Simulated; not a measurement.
# Pb on Zr(0001), hcp start, 2x2 cell: photoemission fingerprints

Wanted: core-level shifts and unfolded surface bands for Pb on Zr(0001), hcp start, 2x2 cell.

Main program and level: unnamed code; DFT, PBE, plane-wave PAW, default files, scalar-relativistic.

**1. Set-up**

The cell holds 4 atoms: 4 Zr. Its edges and angles: a = 3.230 Å, b = 3.230 Å, c = 22.755 Å, α = 90.0°, β = 90.0°, γ = 60.0°. It derives from Zr. Vacuum lies along c.

**2. The clean face**

The clean face is the reference for what the added atoms change.

Contents of input.yaml:

```yaml
crystal:
  lattice:
    - [3.23, 0.0, 0.0]
    - [1.615, 2.7972620542, 0.0]
    - [0.0, 0.0, 22.755]
  atoms:
    - { symbol: Zr, position: [0.0, 0.0, 0.670402109] }
    - { symbol: Zr, position: [0.666666667, 0.666666667, 0.556800703] }
    - { symbol: Zr, position: [0.0, 0.0, 0.443199297] }
    - { symbol: Zr, position: [0.666666667, 0.666666667, 0.329597891] }
kpoints:
  mp_grid: { grid: [18, 18, 1] }
scf:
  occupations: { method: fermi_dirac, width: 0.05 }
  n_extra_bands: 12
hamiltonian:
  xc: pbe
  pseudopotentials: { kind: paw }
output:
  forces: true
  write_potential: true
  volumetric_format: []
  dos:
    projected: true
    de: 0.05
    e_range: [-30, 12]
    method: { smearing: { sigma: 0.1, scheme: gaussian } }
efield:
  axis: 3
  dipole_correction: true
relax:
  f_tol: 0.03
  max_steps: 50
  constraints: [{ sites: [2, 3] }]
```

Launch:

```bash
> dft run input.yaml --threads 8 --pin off --max-ram 20480MiB --backend cpu --events-out ev --progress --plain --runs-dir out
```

Numbers of over 12 decimals in the logs are rounded to 6 here.

The log of the run:

```text
scf.n_extra_bands = 12 over 24 filled bands (N_el = 48.0): the run solves 36 bands
Engine: dft, aarch64-unknown-linux-gnu
Pseudopotentials: kind: paw
Pseudopotential: Zr, paw, valence charge 12, recommended cutoff 420 eV (normal), Zr.paw
Functional definition: PBE
  parameter kappa = 0.804
  parameter beta = 0.066725
  exchange = pbe_x(kappa = kappa, mu = beta*pi^2/3)
  correlation = pbe_c(beta = beta)
Crystal: 4 atoms, lattice volume = 205.595 Å³
Basis set: ecut = 420 eV, 4109 PW (Γ), exchange–correlation on 48×48×320 points (8 copies of the dense FFT grid, shifted against one another)
Bands: 36, of which v1, the nominal top of the filled ones, is band 24 counted from 1 (23 counted from 0)
Symmetry: 6 space group operations
k-points: 37 of 324 (time reversal used)
Non-local potential: Zr, projectors of the file, l = 0: 3, l = 1: 2, l = 2: 2, l = 3: 2
PAW form: soft (Blöchl's): semilocal exchange-correlation on the pseudo side does not see the compensation charge
PAW one-centre angular grid: Zr, 590 points (default); XC on 64 Gauss nodes
Initial density: superposition of atomic densities (neutral atoms: chi_scale 0, normalization atom), corrected by the library's trained network
Initial wavefunctions: pseudopotential atomic-orbital guess
Functional: x = pbe(κ = 0.804, μ = 0.219515), c = pbe(β = 0.066725)
SCF iter   1: F=—  HF=-16733.460048 eV  |F-HF|=—  |Δ(HF+E_count)|=         —  Δρ=5.03e-3  dr2=5.61e-1  ethr=1.77e-3  p=0.000 e·Å  D=6.24e-14 V/Å  ΔV_dip=-0.00 eV  dr2_dipole=1.52e-5  V_vac-E_F(+/−)=4.14/4.14 eV  ⟨swp⟩=5.5  Hψ=5623  notcnv=0  defer=12
efield: sawtooth ramp at fractional position 0.9500 (placed from the atoms, in the widest stretch of the axis that holds none; the zero of the levels goes with the place), width 0.1000; the density the first Hamiltonian is built on has a dipole p = 0.000 e·Å; the dipole correction subtracts the counter field D = 6.24e-14 V/Å, which shifts the + side's vacuum level by -0.00 eV against the − side's; the planar-averaged density in the ramp window peaks in size at 7.5e-5 e/Å³
preconditioner: auto → LDOS  [metal: Δε(μ)=0.020 eV  Ē_g=3.546 eV  σ=0.050 eV  W_gap=0.10  n_scr=14 (ndim 8)  ℏωp=10.4 eV  f_vac=0.462  D(μ)=7.38/eV (n_scr^D=72)  β→1.0]
SCF iter   2: F=—  HF=-16733.448030 eV  |F-HF|=—  |Δ(HF+E_count)|=   1.20e-2  Δρ=1.31e-3  dr2=9.06e-3  ethr=1.17e-3  p=0.000 e·Å  D=1.84e-5 V/Å  ΔV_dip=-0.00 eV  dr2_dipole=1.40e-5  V_vac-E_F(+/−)=4.16/4.16 eV  ⟨swp⟩=1.4  Hψ=1648  notcnv=0  defer=34
SCF iter   3: F=—  HF=-16733.448413 eV  |F-HF|=—  |Δ(HF+E_count)|=   3.84e-4  Δρ=4.71e-4  dr2=3.19e-3  ethr=1.89e-5  p=0.000 e·Å  D=2.74e-6 V/Å  ΔV_dip=-0.00 eV  dr2_dipole=2.42e-7  V_vac-E_F(+/−)=4.17/4.17 eV  ⟨swp⟩=2.4  Hψ=1897  notcnv=0  defer=76
SCF iter   4: F=—  HF=-16733.448494 eV  |F-HF|=—  |Δ(HF+E_count)|=   8.05e-5  Δρ=1.88e-4  dr2=2.17e-4  ethr=6.64e-6  p=-0.000 e·Å  D=-2.79e-6 V/Å  ΔV_dip=0.00 eV  dr2_dipole=1.58e-8  V_vac-E_F(+/−)=4.17/4.17 eV  ⟨swp⟩=1.0  Hψ=1254  notcnv=0  defer=76
iter 5 did not close the SCF: its close was put off for the readings that it lacked (scf_convergence_deferred on its scf_iter line)
SCF iter   5: F=-16733.448502 eV  HF=-16733.448500 eV  |F-HF|=1.80e-6  |Δ(HF+E_count)|=   6.88e-6  Δρ=6.21e-5  dr2=1.18e-5  ethr=4.51e-7  p=-0.000 e·Å  D=-1.94e-6 V/Å  ΔV_dip=0.00 eV  dr2_dipole=9.76e-9  V_vac-E_F(+/−)=4.17/4.17 eV  ⟨swp⟩=2.1  Hψ=1652  notcnv=0  defer=76
SCF iter   6: F=-16733.448506 eV  HF=-16733.448506 eV  |F-HF|=3.81e-7  |Δ(HF+E_count)|=   5.38e-6  Δρ=2.08e-5  dr2=1.88e-6  ethr=2.45e-8  p=-0.000 e·Å  D=-9.51e-7 V/Å  ΔV_dip=0.00 eV  dr2_dipole=1.60e-9  V_vac-E_F(+/−)=4.17/4.17 eV  ⟨swp⟩=12.5  Hψ=10855  notcnv=0
WARN: efield: at this solve's end the planar-averaged density reaches 1.23e-5 e/Å³ inside the ramp window [0.9061, 0.0939] (bound 1e-5 e/Å³); the window's nearer edge stands 5.36 Å from this solve's nearest atom along the axis. Its work functions, free energy, forces, stress, dipole, levels and responses can be off, and this figure does not tell by how much. A short vacuum, a low `basis.ecutwfc` or `basis.ecutrho_ratio` and negative occupations (`scf.occupations.method`) can put density there. See the manual's quickstart, § The vacuum guard
SCF 1 converged in 6 iterations: F = -16733.448506 eV  dr2 = 1.88e-6
  greatest PAW one-centre occupation: 0.996 electrons in one spin orbital (limit 2), on the Zr atom at site 3 (counted from 0), in its partial waves of l = 0
relax step   1: F+E_penalty+E_count = -16733.44850620 eV  Δ(F+E_penalty+E_count) = +0.000e0 eV  max|allowed force component| = 6.210e-1 eV/Å  Δτ_max = 0.0000 Å  (6 SCF iters, dr2 threshold 2.25e-5 eV, accepted)
Initial density: handed on by an earlier stage of this run
Initial wavefunctions: those handed on with the density
SCF iter   1: F=—  HF=-16733.588637 eV  |F-HF|=—  |Δ(HF+E_count)|=         —  Δρ=8.11e-3  dr2=1.67e0  ethr=3.10e-3  p=-0.000 e·Å  D=-1.32e-6 V/Å  ΔV_dip=0.00 eV  dr2_dipole=1.89e-1  V_vac-E_F(+/−)=4.16/4.16 eV  ⟨swp⟩=3.8  Hψ=3386  notcnv=0  defer=66
efield: sawtooth ramp at fractional position 0.9500 (handed on by an earlier solve), width 0.1000; the density the first Hamiltonian is built on has a dipole p = -0.000 e·Å; the dipole correction subtracts the counter field D = -1.32e-6 V/Å, which shifts the + side's vacuum level by +0.00 eV against the − side's; the planar-averaged density in the ramp window peaks in size at 1.3e-5 e/Å³
preconditioner: auto → LDOS  [metal: Δε(μ)=0.012 eV  Ē_g=3.621 eV  σ=0.050 eV  W_gap=0.06  n_scr=14 (ndim 8)  ℏωp=10.4 eV  f_vac=0.468  D(μ)=6.92/eV (n_scr^D=58)  β→1.0]
SCF iter   2: F=—  HF=-16733.496097 eV  |F-HF|=—  |Δ(HF+E_count)|=   9.25e-2  Δρ=4.90e-3  dr2=2.39e-1  ethr=3.10e-3  p=0.011 e·Å  D=1.01e-2 V/Å  ΔV_dip=-0.23 eV  dr2_dipole=4.12e-2  V_vac-E_F(+/−)=3.95/4.18 eV  ⟨swp⟩=2.1  Hψ=2208  notcnv=0  defer=74
SCF iter   3: F=—  HF=-16733.477907 eV  |F-HF|=—  |Δ(HF+E_count)|=   1.82e-2  Δρ=1.97e-3  dr2=5.40e-2  ethr=4.98e-4  p=0.005 e·Å  D=4.81e-3 V/Å  ΔV_dip=-0.11 eV  dr2_dipole=9.21e-3  V_vac-E_F(+/−)=4.08/4.19 eV  ⟨swp⟩=2.6  Hψ=2081  notcnv=0  defer=74
SCF iter   4: F=—  HF=-16733.472884 eV  |F-HF|=—  |Δ(HF+E_count)|=   5.02e-3  Δρ=4.36e-4  dr2=5.42e-3  ethr=1.13e-4  p=0.005 e·Å  D=4.41e-3 V/Å  ΔV_dip=-0.10 eV  dr2_dipole=2.12e-3  V_vac-E_F(+/−)=4.09/4.19 eV  ⟨swp⟩=2.3  Hψ=1855  notcnv=0  defer=74
[...]
SCF iter   3: F=—  HF=-16733.493828 eV  |F-HF|=—  |Δ(HF+E_count)|=   3.51e-3  Δρ=7.23e-4  dr2=4.08e-3  ethr=1.16e-4  p=0.001 e·Å  D=1.27e-3 V/Å  ΔV_dip=-0.03 eV  dr2_dipole=1.04e-4  V_vac-E_F(+/−)=4.16/4.19 eV  ⟨swp⟩=2.0  Hψ=1980  notcnv=0  defer=73
SCF iter   4: F=—  HF=-16733.493109 eV  |F-HF|=—  |Δ(HF+E_count)|=   7.20e-4  Δρ=2.02e-4  dr2=1.56e-4  ethr=8.51e-6  p=0.001 e·Å  D=8.64e-4 V/Å  ΔV_dip=-0.02 eV  dr2_dipole=3.19e-5  V_vac-E_F(+/−)=4.17/4.19 eV  ⟨swp⟩=2.1  Hψ=1970  notcnv=0  defer=75
SCF iter   5: F=-16733.493143 eV  HF=-16733.493151 eV  |F-HF|=8.34e-6  |Δ(HF+E_count)|=   4.28e-5  Δρ=6.62e-5  dr2=1.64e-5  ethr=3.68e-8  p=0.001 e·Å  D=6.28e-4 V/Å  ΔV_dip=-0.01 eV  dr2_dipole=1.21e-6  V_vac-E_F(+/−)=4.17/4.18 eV  ⟨swp⟩=14.5  Hψ=11624  notcnv=0
WARN: efield: at this solve's end the planar-averaged density reaches 1.04e-5 e/Å³ inside the ramp window [0.9048, 0.0927] (bound 1e-5 e/Å³); the window's nearer edge stands 5.39 Å from this solve's nearest atom along the axis. Its work functions, free energy, forces, stress, dipole, levels and responses can be off, and this figure does not tell by how much. A short vacuum, a low `basis.ecutwfc` or `basis.ecutrho_ratio` and negative occupations (`scf.occupations.method`) can put density there. See the manual's quickstart, § The vacuum guard
SCF 3 converged in 5 iterations: F = -16733.493143 eV  dr2 = 1.64e-5
relax step   3: F+E_penalty+E_count = -16733.49314299 eV  Δ(F+E_penalty+E_count) = -2.055e-2 eV  max|allowed force component| = 6.888e-2 eV/Å  Δτ_max = 0.0614 Å  (5 SCF iters, dr2 threshold 1.77e-5 eV, accepted)
SCF iter   1: F=—  HF=-16733.494416 eV  |F-HF|=—  |Δ(HF+E_count)|=         —  Δρ=6.57e-4  dr2=1.44e-2  ethr=2.00e-4  p=0.001 e·Å  D=6.28e-4 V/Å  ΔV_dip=-0.01 eV  dr2_dipole=3.05e-3  V_vac-E_F(+/−)=4.17/4.18 eV  ⟨swp⟩=2.2  Hψ=2245  notcnv=0  defer=72
efield: sawtooth ramp at fractional position 0.9488 (handed on by an earlier solve), width 0.1000; the density the first Hamiltonian is built on has a dipole p = 0.001 e·Å; the dipole correction subtracts the counter field D = 6.28e-4 V/Å, which shifts the + side's vacuum level by -0.01 eV against the − side's; the planar-averaged density in the ramp window peaks in size at 1.0e-5 e/Å³
preconditioner: auto → LDOS  [metal: Δε(μ)=0.013 eV  Ē_g=3.573 eV  σ=0.050 eV  W_gap=0.07  n_scr=14 (ndim 8)  ℏωp=10.4 eV  f_vac=0.465  D(μ)=7.40/eV (n_scr^D=72)  β→1.0]
SCF iter   2: F=—  HF=-16733.493859 eV  |F-HF|=—  |Δ(HF+E_count)|=   5.57e-4  Δρ=3.31e-4  dr2=9.55e-4  ethr=3.00e-5  p=0.001 e·Å  D=1.10e-3 V/Å  ΔV_dip=-0.02 eV  dr2_dipole=1.00e-6  V_vac-E_F(+/−)=4.16/4.18 eV  ⟨swp⟩=1.0  Hψ=1628  notcnv=0  defer=72
SCF iter   3: F=—  HF=-16733.493817 eV  |F-HF|=—  |Δ(HF+E_count)|=   4.19e-5  Δρ=1.34e-4  dr2=1.77e-4  ethr=1.99e-6  p=0.001 e·Å  D=8.84e-4 V/Å  ΔV_dip=-0.02 eV  dr2_dipole=2.48e-6  V_vac-E_F(+/−)=4.16/4.18 eV  ⟨swp⟩=2.1  Hψ=1839  notcnv=0  defer=72
SCF iter   4: F=—  HF=-16733.493796 eV  |F-HF|=—  |Δ(HF+E_count)|=   2.17e-5  Δρ=2.85e-5  dr2=8.64e-6  ethr=3.69e-7  p=0.001 e·Å  D=9.43e-4 V/Å  ΔV_dip=-0.02 eV  dr2_dipole=9.20e-7  V_vac-E_F(+/−)=4.16/4.18 eV  ⟨swp⟩=2.2  Hψ=1732  notcnv=0  defer=72
SCF iter   5: F=—  HF=-16733.493673 eV  |F-HF|=—  |Δ(HF+E_count)|=   1.23e-4  Δρ=8.76e-6  dr2=3.06e-7  ethr=1.80e-8  p=0.001 e·Å  D=9.68e-4 V/Å  ΔV_dip=-0.02 eV  dr2_dipole=3.69e-10  V_vac-E_F(+/−)=4.16/4.18 eV  ⟨swp⟩=1.7  Hψ=1507  notcnv=0  defer=72
SCF iter   6: F=-16733.493673 eV  HF=-16733.493673 eV  |F-HF|=4.30e-9  |Δ(HF+E_count)|=   9.12e-8  Δρ=2.43e-6  dr2=2.10e-8  ethr=2.08e-10  p=0.001 e·Å  D=9.75e-4 V/Å  ΔV_dip=-0.02 eV  dr2_dipole=1.43e-9  V_vac-E_F(+/−)=4.16/4.18 eV  ⟨swp⟩=12.7  Hψ=9096  notcnv=0
WARN: efield: at this solve's end the planar-averaged density reaches 1.02e-5 e/Å³ inside the ramp window [0.9048, 0.0927] (bound 1e-5 e/Å³); the window's nearer edge stands 5.39 Å from this solve's nearest atom along the axis. Its work functions, free energy, forces, stress, dipole, levels and responses can be off, and this figure does not tell by how much. A short vacuum, a low `basis.ecutwfc` or `basis.ecutrho_ratio` and negative occupations (`scf.occupations.method`) can put density there. See the manual's quickstart, § The vacuum guard
SCF 4 converged in 6 iterations: F = -16733.493673 eV  dr2 = 2.10e-8
relax step   4: F+E_penalty+E_count = -16733.49367284 eV  Δ(F+E_penalty+E_count) = -5.298e-4 eV  max|allowed force component| = 2.473e-2 eV/Å  Δτ_max = 0.0110 Å  (6 SCF iters, accepted)
NSCF: frozen V_eff on 37 k-points
the band table was solved once a step of the walk had ended and its energy, with any forces and stress, was formed, with the checks that follow a solve (6172 applications of the Hamiltonian). They found nothing against the state; the energy, forces and stress were not computed again (output.eigenvalues in the input reference)
WARN: The output density's exchange-correlation potential varies sharply where the density is thin. Do not read a vacuum level from v_tot or v_xc, or from such a field of the output density. On a cell that repeats whose density bears no net charge and no dipole along the vacuum's axis use v_es (v_loc + v_h of the components); under efield.dipole_correction with no amplitude use v_es + v_field, which holds any externa [...]
SCF converged after 6 iterations
Free energy (F): -16733.493673 eV
Harris-Foulkes:  -16733.493673 eV  (|F-HF|=4.30e-9)
Internal energy: -16733.434026 eV  (E = F + TS)
E sigma→0 (E₀):  -16733.463850 eV
Entropy (-TS):   -0.059646 eV (-14.912 meV/atom)
Fermi energy:    4.185520 eV
Dipole field:    D = 0.001025 V/Å  (p = 0.001164 e·Å, saw-weighted, corrected)
Work function:   Φ+ = 4.1589 eV   Φ− = 4.1823 eV
Levels:          The Fermi level and band energies are counted from a zero that moves with the ramp; work functions are not
Vacuum region:   at the solve's end the planar-averaged density reaches 1.02e-5 e/Å³ inside the ramp window [0.9048, 0.0927] (bound 1e-5 e/Å³)
--- Per-component energies (eV) ---
  E_band       = -857.750134
  E_kinetic    = 1325.804277
  E_local      = -29614.384330  (includes V_loc(G=0)·N_el)
  E_nonlocal   = 323.541957
  E_hartree    = 14094.149076
  E_xc         = -642.804206
  E_vxc        = -758.561517  (∫ρ·V_xc dr)
  E_paw        = -11816.647275  (= ΣΔE_a)
  E_vpaw       = -322.451349  (= ΣTr[D̂ρ^β])
  E_aug_tail   = 0.000098  (compensation charges beyond the density's cutoff)
  E_efield     = 0.000001  (sawtooth field / dipole correction)
  E_vefield    = -0.001702  (∫n·V_field dr)
  E_ewald      = 9596.906375
  E_smearing   = -0.059646  (= −TS)
  E_closure    = -0.000000  (closes the sum)
  Σ components = -16733.493673   (vs F -16733.493673, Δ=0.00e0)
--- Forces (eV/Å), atoms counted from 1 ---
  atom   1  Zr     0.00000000     0.00000000     0.00304988
  atom   2  Zr     0.00000000    -0.00000000    -0.02473168
  atom   3  Zr     0.00000000     0.00000000    -0.50665383
  atom   4  Zr    -0.00000000     0.00000000     0.52829805
  max |Σ_I F_I| component: 3.76e-5 eV/Å
--- Band table (eV; the first three rows and the last of 37) ---
  k-point 0: bands = [... 20 lower, 3.9329, 4.2358, 4.7262, 4.8150, 4.9547, 4.9547, 5.0520, 5.0520, ... 8 higher]
  k-point 1: bands = [... 20 lower, 3.8917, 4.2370, 4.6202, 4.6880, 4.9041, 5.0092, 5.0217, 5.1219, ... 8 higher]
  k-point 2: bands = [... 20 lower, 3.7568, 4.1526, 4.3788, 4.4838, 4.6935, 4.8426, 5.1105, 5.2078, ... 8 higher]
  k-point 36: bands = [... 20 lower, 3.1487, 3.3630, 3.4368, 4.2308, 4.2468, 4.2951, 4.3473, 4.4526, ... 8 higher]
--- Relaxed structure (4 steps of the walk, 4 accepted, 0 SCFs on fresh bases) ---
  F+E_penalty+E_count = -16733.49367284 eV   max|allowed force component| = 2.473e-2 eV/Å
  atoms:
    - { symbol: Zr, position: [7.259806923507477e-19, 0, 0.667618] }
    - { symbol: Zr, position: [0.666667, 0.666667, 0.560772] }
    - { symbol: Zr, position: [0.0, 0.0, 0.443199] }
    - { symbol: Zr, position: [0.666667, 0.666667, 0.329598] }
```

Elapsed: 9.2 s, on 8 threads of Arm Neoverse V2, shared host; peak memory 0.82 GiB.

Relaxation path:

```
step  energy less that of the first step (eV)  largest force component (eV/Å)
   1                                   0.0000                          0.6210
   2                                  -0.0241                          0.5316
   3                                  -0.0446                          0.0689
   4                                  -0.0452                          0.0247
```

The run keeps the 6 symmetry operations that it works with, so distortions that break them were not tested.

The atoms that moved most (Å):

```
atom     dx     dy      dz  length
 Zr2  0.000  0.000   0.090   0.090
 Zr1  0.000  0.000  -0.063   0.063
```

Numbers from this step:

| Item | Value |
| --- | --- |
| free energy | -16733.4937 eV |
| energy at zero smearing | -16733.4638 eV |
| smearing term TS | 0.05965 eV |
| Fermi energy | 4.186 eV |
| symmetry operations | 6 |
| zero of energy | Fermi level |
| share of occupied states in no projected shell | 0.0069 of the occupied states in the window |
| DOS at the Fermi level | 7.377 states/eV/cell |
| work function, upper face | 4.159 eV |
| work function, lower face | 4.181 eV |

The planar mean, electrostatic potential oscillates, so the rows of the table below give means over windows of 1 Å about each position, cut where the curve ends. Its maxima inside the range that stand out by 2 % of the span (Å: eV): 8.8: -0.0689, 11.4: 0.223, 13.9: -1.02. Its minima: 7.5: -18.1, 10.1: -17.9, 12.8: -17.8, 15.2: -18.1.

From the Fermi level. Planar mean, electrostatic potential against z; means over each step:

z (Å), planar mean, electrostatic potential (eV) and a bar from the least value:
```
        0        4.2 ##############################
        1        4.2 ##############################
        2        4.2 ##############################
        3        4.2 ##############################
        4        4.1 ##############################
        5        3.9 #############################
        6        1.6 ##########################
        7      -10.9 #######
        8      -10.5 #######
        9       -2.3 ####################
       10      -15.2 
       11       -4.0 #################
       12       -6.2 ##############
       13      -14.0 ##
       14       -2.7 ###################
       15      -14.7 #
       16       -5.7 ###############
       17        2.8 ############################
       18        4.0 ##############################
       19        4.1 ##############################
       20        4.2 ##############################
       21        4.2 ##############################
       22        4.2 ##############################
```

The spectra weight each projected shell by its atomic cross section (Dirac–Hartree–Slater) and angular factor, for unpolarised light with the analyser at 54.7° from the beam. Broadening, on top of any smearing of the DOS itself: a Gaussian of 0.2 eV and a Lorentzian of 0.05 eV plus 0 times the binding energy (full widths), Fermi edge at 77 K. Each atom is damped by exp[−depth/(λ cos θ)], θ = 45° from the normal, λ from the universal curve. Curves are cut 10 eV under the photon energy, above any shell that the free atom's threshold puts out of reach, or at the lower edge of the window: 11.2 eV at 21.2 eV, 29.1 eV at 40.8 eV, 29.1 eV at 1486.7 eV, 29.1 eV at 8047.8 eV and 29.1 eV at 9251.7 eV. Dipole terms alone, which is rough above 3 keV; no background, satellites or final-state effects.

Share of each shell in the spectrum's area (%), by photon energy:

```
shell  21.2 eV  40.8 eV  1486.7 eV  8047.8 eV  9251.7 eV
Zr 5s      0.2      0.4        1.2        3.1        3.4
Zr 4p      0.0     70.9       87.8       94.7       94.7
Zr 4d     99.8     28.7       10.9        2.2        1.9
```

At the Fermi level the DOS is 7.38 states/eV a cell, and on the broadened curves Zr 4d holds 86 % of the total there.

(Continued in part 2 of 5.)

[Logs are printed without paths, hosts, clocks, repeated set-up lines and the standing remarks that a program may print on its own settings, such as how far it seeks lower states.]

[Hosts, paths, dates, database ids (printed as entryN), source tags and the programs' standing remarks are cut or masked in the printed files.]

[Maps of the electrostatic potential energy from the program leave out the sawtooth potential of an applied field or a dipole correction, so their vacuum need not be flat; work functions include it.]
